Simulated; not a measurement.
# Simulated STM of Re(0001)-(√3×√3)R30°-Ce, hcp site, part 4 of 4

What would an STM show on Re(0001)-(√3×√3)R30°-Ce, hcp site at several biases?

Plane-wave DFT, LDA, built-in PAW (the session's first sound run).

So far, work function, upper face (eV): step 2 (relaxing the slab, LDA) 2.89; step 3 (band densities for the images, LDA) 2.86; step 4 (another functional: hamiltonian.xc = "r2scan") 2.59; step 5 (another functional: hamiltonian.xc = "pbe") 2.65.

## Step 7: The same run with other settings

Level of this step: plane-wave DFT, LDA, built-in PAW; Tersoff-Hamann images.

An input spoilt on purpose, to show how the run answers: it repeats the earlier run that gave the images with crystal.lattice to [[2.5297096, 0.0, 0.0], [1.2648548, 2.19079278, 0.0], [0.0, 0.0, 14.25436346]], and scf.max_iter set to 75; its output block differs too.

The cell differs from the one that the last finished run ended in (a 4.780 → 2.530 Å, b 4.780 → 2.530 Å, c 26.937 → 14.254 Å).

File input.yaml:

```yaml
crystal:
  lattice:
    - [2.5297096, 0.0, 0.0]
    - [1.2648548, 2.19079278, 0.0]
    - [0.0, 0.0, 14.25436346]
  atoms:
    - { symbol: Re, position: [0.0, 0.3333333333, 0.3155528139] }
    - { symbol: Re, position: [0.3333333333, 0.6666666667, 0.3155528139] }
    - { symbol: Re, position: [0.6666666667, 0.0, 0.3155528139] }
    - { symbol: Re, position: [-1.7e-09, 0.0, 0.3982907616] }
    - { symbol: Re, position: [0.333333335, 0.3333333317, 0.3982907616] }
    - { symbol: Re, position: [0.6666666667, 0.6666666683, 0.3982907616] }
    - { symbol: Re, position: [0.0, 0.3333333333, 0.479742226] }
    - { symbol: Re, position: [0.3333333333, 0.6666666667, 0.479742226] }
    - { symbol: Re, position: [0.6666666667, 0.0, 0.4833539895] }
    - { symbol: Re, position: [0.0107584051, 0.0, 0.5594574702] }
    - { symbol: Re, position: [0.3225749282, 0.3440917385, 0.5594574702] }
    - { symbol: Re, position: [0.6666666667, 0.6559082615, 0.5594574702] }
    - { symbol: Ce, position: [0.6666666667, 1.0, 0.6375891014] }
kpoints:
  mp_grid: { grid: [18, 18, 1] }
hamiltonian:
  xc: lda
scf:
  occupations: { method: fermi_dirac, width: 0.05 }
  convergence: { dr2_threshold: 1.0e-09 }
  n_extra_bands: 26
  max_iter: 75
efield:
  axis: 3
  dipole_correction: true
  ramp_position: 0.97
  ramp_width: 0.06
output:
  band_densities: [{ e_range: [-0.4, 0] }, { e_range: [0, 0.4] }]
  write_potential: true
  write_density: true
  volumetric_format: npy
```

On the command line:

```console
> dft run input.yaml --threads 4 --pin off --max-ram 12288MiB --backend cpu --events-out ev --progress --plain --runs-dir out
```

Numbers of over 12 decimals in the logs are rounded to 6 here.

Output:

```text
scf.n_extra_bands = 26 over 96 filled bands (N_el = 192.0): the run solves 122 bands
Engine: dft, aarch64-unknown-linux-gnu
Pseudopotentials: kind: paw
Pseudopotential: Re, paw, valence charge 15, recommended cutoff 420 eV (normal), Re.paw
Pseudopotential: Ce, paw, valence charge 12, recommended cutoff 420 eV (normal), Ce.paw
Functional definition: SPW92
  exchange = slater_x
  correlation = pw_c
Crystal: 13 atoms, lattice volume = 78.999 Å³
Basis set: ecut = 420 eV, 1553 PW (Γ)
Bands: 122, of which v1, the nominal top of the filled ones, is band 96 counted from 1 (95 counted from 0)
Symmetry: 6 space group operations
Space group: P31m (ITA 157), of the structure as read, at distance tolerance 4.3e-5 Å
k-points: 37 of 324 (time reversal used)
Non-local potential: Re, projectors of the file, l = 0: 3, l = 1: 2, l = 2: 2, l = 3: 1
Non-local potential: Ce, projectors of the file, l = 0: 3, l = 1: 2, l = 2: 2, l = 3: 3
PAW form: soft (Blöchl's): semilocal exchange-correlation on the pseudo side does not see the compensation charge
PAW frozen core: Re, regenerated for the run's functional, and the local potential with it (the file was generated under x = pbe(κ = 0.804, μ = 0.219515), c = pbe(β = 0.066725))
PAW frozen core: Ce, regenerated for the run's functional, and the local potential with it (the file was generated under x = pbe(κ = 0.804, μ = 0.219515), c = pbe(β = 0.066725))
PAW one-centre angular grid: Re, 590 points (default); XC on 64 Gauss nodes
PAW one-centre angular grid: Ce, 590 points (default); XC on 64 Gauss nodes
Initial density: superposition of atomic densities (neutral atoms: chi_scale 0, normalization atom), corrected by the library's trained network
Initial wavefunctions: pseudopotential atomic-orbital guess
Functional: x = slater, c = lda
SCF iter   1: F=—  HF=-2532544.869361 eV  |F-HF|=—  |Δ(HF+E_count)|=         —  Δρ=1.59e1  dr2=2.26e6  ethr=1.77e-3  p=-483.237 e·Å  D=-1.11e3 V/Å  ΔV_dip=15777.92 eV  dr2_dipole=2.25e6  V_vac-E_F(+/−)=13860.37/-1865.44 eV  ⟨swp⟩=93.0  Hψ=317832  notcnv=155  defer=4359
efield: sawtooth ramp at fractional position 0.9700 (set: `efield.ramp_position`, or a place that a band, a saddle search or an elastic batch's reference lends), width 0.0600; the density the first Hamiltonian is built on has a dipole p = -483.237 e·Å; the dipole correction subtracts the counter field D = -1.11e3 V/Å, which shifts the + side's vacuum level by +15777.92 eV against the − side's; the planar-averaged density in the ramp window peaks in size at 3.2e0 e/Å³
preconditioner: auto → LDOS  [insulator: Δε(μ)=0.901 eV  Ē_g=4465.937 eV  σ=0.050 eV  W_gap=0.83  n_scr=56 (ndim 8)  ℏωp=0.7 eV  f_vac=0.372  D(μ)=0.10/eV (n_scr^D=2)  ε∞_Penn≈1.0  β→1.0]
[...]
SCF iter   8: F=—  HF=-149839.239025 eV  |F-HF|=—  |Δ(HF+E_count)|=    8.29e3  Δρ=5.34e0  dr2=2.16e5  ethr=1.77e-3  p=-1.457 e·Å  D=-3.34e0 V/Å  ΔV_dip=47.58 eV  dr2_dipole=3.54e4  V_vac-E_F(+/−)=151.03/99.80 eV  ⟨swp⟩=46.0  Hψ=166349  notcnv=897  defer=916  recentre
SCF iter   9: F=—  HF=-176306.548520 eV  |F-HF|=—  |Δ(HF+E_count)|=    2.65e4  Δρ=4.55e0  dr2=2.50e5  ethr=1.77e-3  p=-12.142 e·Å  D=-2.78e1 V/Å  ΔV_dip=396.43 eV  dr2_dipole=8.58e4  V_vac-E_F(+/−)=874.40/459.72 eV  ⟨swp⟩=46.0  Hψ=253417  notcnv=3603  defer=911
SCF iter  10: F=—  HF=-156320.537934 eV  |F-HF|=—  |Δ(HF+E_count)|=    2.00e4  Δρ=4.38e0  dr2=1.15e5  ethr=1.77e-3  p=-7.659 e·Å  D=-1.75e1 V/Å  ΔV_dip=250.06 eV  dr2_dipole=5.90e3  V_vac-E_F(+/−)=652.47/400.55 eV  ⟨swp⟩=46.0  Hψ=241862  notcnv=3242  defer=952
[...]
SCF iter  41: F=—  HF=-130340.403569 eV  |F-HF|=—  |Δ(HF+E_count)|=    1.27e1  Δρ=3.77e-2  dr2=1.56e1  ethr=1.77e-3  p=-0.114 e·Å  D=-2.61e-1 V/Å  ΔV_dip=3.72 eV  dr2_dipole=8.20e0  V_vac-E_F(+/−)=8.30/4.92 eV  ⟨swp⟩=19.1  Hψ=28494  notcnv=0  defer=724
SCF iter  42: F=—  HF=-130340.794044 eV  |F-HF|=—  |Δ(HF+E_count)|=   3.90e-1  Δρ=1.86e-2  dr2=1.75e0  ethr=1.77e-3  p=-0.389 e·Å  D=-8.90e-1 V/Å  ΔV_dip=12.69 eV  dr2_dipole=3.08e-1  V_vac-E_F(+/−)=16.83/4.73 eV  ⟨swp⟩=11.4  Hψ=12721  notcnv=0  defer=718
SCF iter  43: F=—  HF=-130339.910230 eV  |F-HF|=—  |Δ(HF+E_count)|=   8.84e-1  Δρ=1.11e-2  dr2=1.26e0  ethr=9.13e-4  p=-0.136 e·Å  D=-3.12e-1 V/Å  ΔV_dip=4.45 eV  dr2_dipole=2.06e-1  V_vac-E_F(+/−)=8.66/4.59 eV  ⟨swp⟩=11.8  Hψ=13765  notcnv=0  defer=730
SCF iter  44: F=—  HF=-130339.819977 eV  |F-HF|=—  |Δ(HF+E_count)|=   9.03e-2  Δρ=8.67e-3  dr2=8.15e-1  ethr=6.54e-4  p=-0.068 e·Å  D=-1.57e-1 V/Å  ΔV_dip=2.23 eV  dr2_dipole=2.30e-1  V_vac-E_F(+/−)=6.47/4.49 eV  ⟨swp⟩=7.7  Hψ=9290  notcnv=0  defer=722
SCF iter  45: F=—  HF=-130340.373831 eV  |F-HF|=—  |Δ(HF+E_count)|=   5.54e-1  Δρ=8.14e-3  dr2=1.15e0  ethr=4.25e-4  p=-0.284 e·Å  D=-6.51e-1 V/Å  ΔV_dip=9.28 eV  dr2_dipole=1.17e0  V_vac-E_F(+/−)=13.38/4.52 eV  ⟨swp⟩=12.5  Hψ=16137  notcnv=0  defer=745
SCF iter  46: F=—  HF=-130340.004160 eV  |F-HF|=—  |Δ(HF+E_count)|=   3.70e-1  Δρ=5.25e-3  dr2=4.15e-1  ethr=5.21e-7  p=-0.178 e·Å  D=-4.08e-1 V/Å  ΔV_dip=5.82 eV  dr2_dipole=3.97e-1  V_vac-E_F(+/−)=10.00/4.50 eV  ⟨swp⟩=83.7  Hψ=326315  notcnv=0
Mixer restart at iter 46: flushing history
iteration 46: the SCF's residuals had fallen too slowly under its mixing. It goes on by minimising its free energy, and can end on another state than longer mixing would; under `scf.algorithm: density_mixing` no SCF does so, but by `scf.convergence.dm_fallback`
SCF iter  47: F=—  HF=-130339.800749 eV  |F-HF|=—  |Δ(HF+E_count)|=   2.03e-1  Δρ=7.28e-3  dr2=5.99e-1  ethr=5.21e-7  p=0.006 e·Å  D=1.39e-2 V/Å  ΔV_dip=-0.20 eV  dr2_dipole=1.57e-1  V_vac-E_F(+/−)=4.34/4.52 eV  ⟨swp⟩=44.8  Hψ=157426  notcnv=0
SCF iter  48: F=—  HF=-130339.774729 eV  |F-HF|=—  |Δ(HF+E_count)|=   2.60e-2  Δρ=5.98e-4  dr2=2.40e-3  ethr=5.21e-7  p=0.018 e·Å  D=4.21e-2 V/Å  ΔV_dip=-0.60 eV  dr2_dipole=4.32e-6  V_vac-E_F(+/−)=3.85/4.44 eV  ⟨swp⟩=41.6  Hψ=102744  notcnv=0
SCF iter  49: F=—  HF=-130339.774543 eV  |F-HF|=—  |Δ(HF+E_count)|=   1.87e-4  Δρ=1.13e-4  dr2=1.04e-4  ethr=5.21e-7  p=0.017 e·Å  D=4.00e-2 V/Å  ΔV_dip=-0.57 eV  dr2_dipole=6.86e-5  V_vac-E_F(+/−)=3.88/4.43 eV  ⟨swp⟩=13.0  Hψ=41938  notcnv=0
Error: SIGTERM received: cancelled by the caller after 49 completed SCF iterations
```

Run time: 10 min. Hardware: 4 threads of Arm Neoverse V1, shared host; peak memory 1.8 GiB.

Residual by cycle:

cycle, log10 residual and a bar from the least value:
```
        1        6.4 ##############################
        5        5.3 ###########################
       10        5.1 ##########################
       14        4.2 ########################
       18        3.8 #######################
       23        3.3 #####################
       27        5.3 ###########################
       32        2.1 ##################
       36        2.2 ##################
       40        1.3 ###############
       45        0.1 ############
       49       -4.0
```

The run was cut off at its time limit.

After 49 cycles the residual stands at 1.0e-4.

The program's message: “Error: SIGTERM received: cancelled by the caller after 49 completed SCF iterations”

The fault put into the input: a lattice far too small.

## Step 8: Results

```json
{"work function": "2.86 eV", "filled states, sample bias -0.05 V, setpoint the mean density at 3 Å": "corrugation 0.044 Å, highest 1.3 Å off the nearest upper atom (Ce)", "filled states, sample bias -0.05 V, setpoint the mean density at 4.5 Å": "corrugation 0.0093 Å, too flat to name a site", "filled states, sample bias -0.4 V, setpoint the mean density at 3 Å": "corrugation 0.27 Å, highest over Ce", "filled states, sample bias -0.4 V, setpoint the mean density at 4.5 Å": "corrugation 0.088 Å, highest over Ce", "filled states, sample bias -1.2 V, setpoint the mean density at 3 Å": "corrugation 0.35 Å, highest over Ce", "filled states, sample bias -1.2 V, setpoint the mean density at 4.5 Å": "corrugation 0.12 Å, highest over Ce", "empty states, sample bias +0.05 V, setpoint the mean density at 3 Å": "corrugation 0.18 Å, highest over Ce", "empty states, sample bias +0.05 V, setpoint the mean density at 4.5 Å": "corrugation 0.050 Å, highest over Ce", "empty states, sample bias +0.4 V, setpoint the mean density at 3 Å": "corrugation 0.31 Å, highest over Ce", "empty states, sample bias +0.4 V, setpoint the mean density at 4.5 Å": "corrugation 0.078 Å, highest over Ce", "empty states, sample bias +1.2 V, setpoint the mean density at 3 Å": "corrugation 0.15 Å, highest over Ce", "empty states, sample bias +1.2 V, setpoint the mean density at 4.5 Å": "corrugation 0.0081 Å, too flat to name a site"}
```

What this shows: The bright spots lie over a site between the upper atoms or, by bias and height, over Ce in the filled states and over Ce in the empty states, with corrugations from 0.0081 to 0.35 Å. Between 3 and 5 Å the density falls as exp(−2κz) with κ from 0.78 to 0.89 Å⁻¹, so the current drops by a factor of 4.8 to 6.0 per ångström. Windows of 0.1 eV or less hold few states of the mesh, so their images are sensitive to sampling. The Tersoff-Hamann model takes an s-wave tip and leaves out forces between tip and sample. The in-plane cell was held at the value typed in, not relaxed. The main runs have no spin polarisation; a magnetic state could lie lower and would change these results. Spin-orbit coupling is left out, which matters for the bands of elements this heavy.

[Logs are printed without paths, hosts, clocks, repeated set-up lines and the standing remarks that a program may print on its own settings, such as how far it seeks lower states.]

[Hosts, paths, dates, database ids (printed as entryN), source tags and the programs' standing remarks are cut or masked in the printed files.]
